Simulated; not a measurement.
Records of electronic-structure calculations.

**A ladder of settings on twisted Zr2CO2 MXene alternating trilayer, 21.79° (105 atoms)**

The cell holds 105 atoms: 21 C, 42 Zr and 42 O. Cell: a = 8.757 Å, b = 8.757 Å, c = 31.490 Å, α = 90.0°, β = 90.0°, γ = 120.0°. It derives from Zr2CO2 (Zr2CO2 MXene). Zr2CO2 MXene (a = 3.31 A) under Zr2CO2 MXene (a = 3.31 A), alternating trilayer, commensurate cell of 7 unit cells a layer, twist 21.79 deg; facing atoms 2.88, 2.81 A apart; 12 A of vacuum; flat layers, displaced by a Gaussian of 0.01 A. Regions: layer 1, 35 atoms (7 C, 14 Zr and 14 O); layer 2, 35 atoms (7 C, 14 Zr and 14 O); layer 3, 35 atoms (7 C, 14 Zr and 14 O). Vacuum lies along c.

```
method                                           : Kohn-Sham DFT, PBE+D3(BJ), PAW (set soft_2), plane waves (and 2 further levels or steps)
program                                          : unnamed code
settings of one run                              : cutoff 420 eV, 3×3×1 k-mesh, Gaussian occupations, smearing width 0.025 eV, threads 4, repeats 1×1×1, PAW set soft 2
cost                                             : 6 runs, 48 min in all on 4 threads of Arm Neoverse V1, shared host (the runs of this entry)
notes                                            : The program’s warnings: gemm arenas ram narrowed, slots ram shed and xc potential rough in thin density. Between filled and empty levels lie 1.01 eV (on the run’s k-points); a semilocal functional tends to put such gaps too low. The geometry was built by rule, was displaced at random and isn’t relaxed at this level: its force components are 0.32 eV/Å r.m.s. Beside vacuum, support functions can miss their usual error bounds without a warning.
free energy per atom                             : -1952.1663 eV/atom
r.m.s. force component                           : 0.3237 eV/Å
spacing of highest filled and lowest empty level : 1.012 eV
potential in mid-vacuum, over the Fermi level    : 5.12 eV
wall time of the 6 DFT runs                      : 48 min
```

No finished run tests a higher cutoff or a denser k-mesh on its own, so convergence there is open. Of the numerical variants, support functions low (0.34 %) stays within 1 % of the reference; cutoff 300 eV (9.0 %), Γ point alone (24 %) and cutoff 200 eV (36 %) lie over 1 %. The change to functional revPBE+D3(BJ) moves the forces by 48 meV/Å r.m.s. (15 %).

[Logs are printed without paths, hosts, clocks, repeated set-up lines and the standing remarks that a program may print on its own settings, such as how far it seeks lower states.]

[Hosts, paths, dates, database ids (printed as entryN), source tags and the programs' standing remarks are cut or masked in the printed files.]
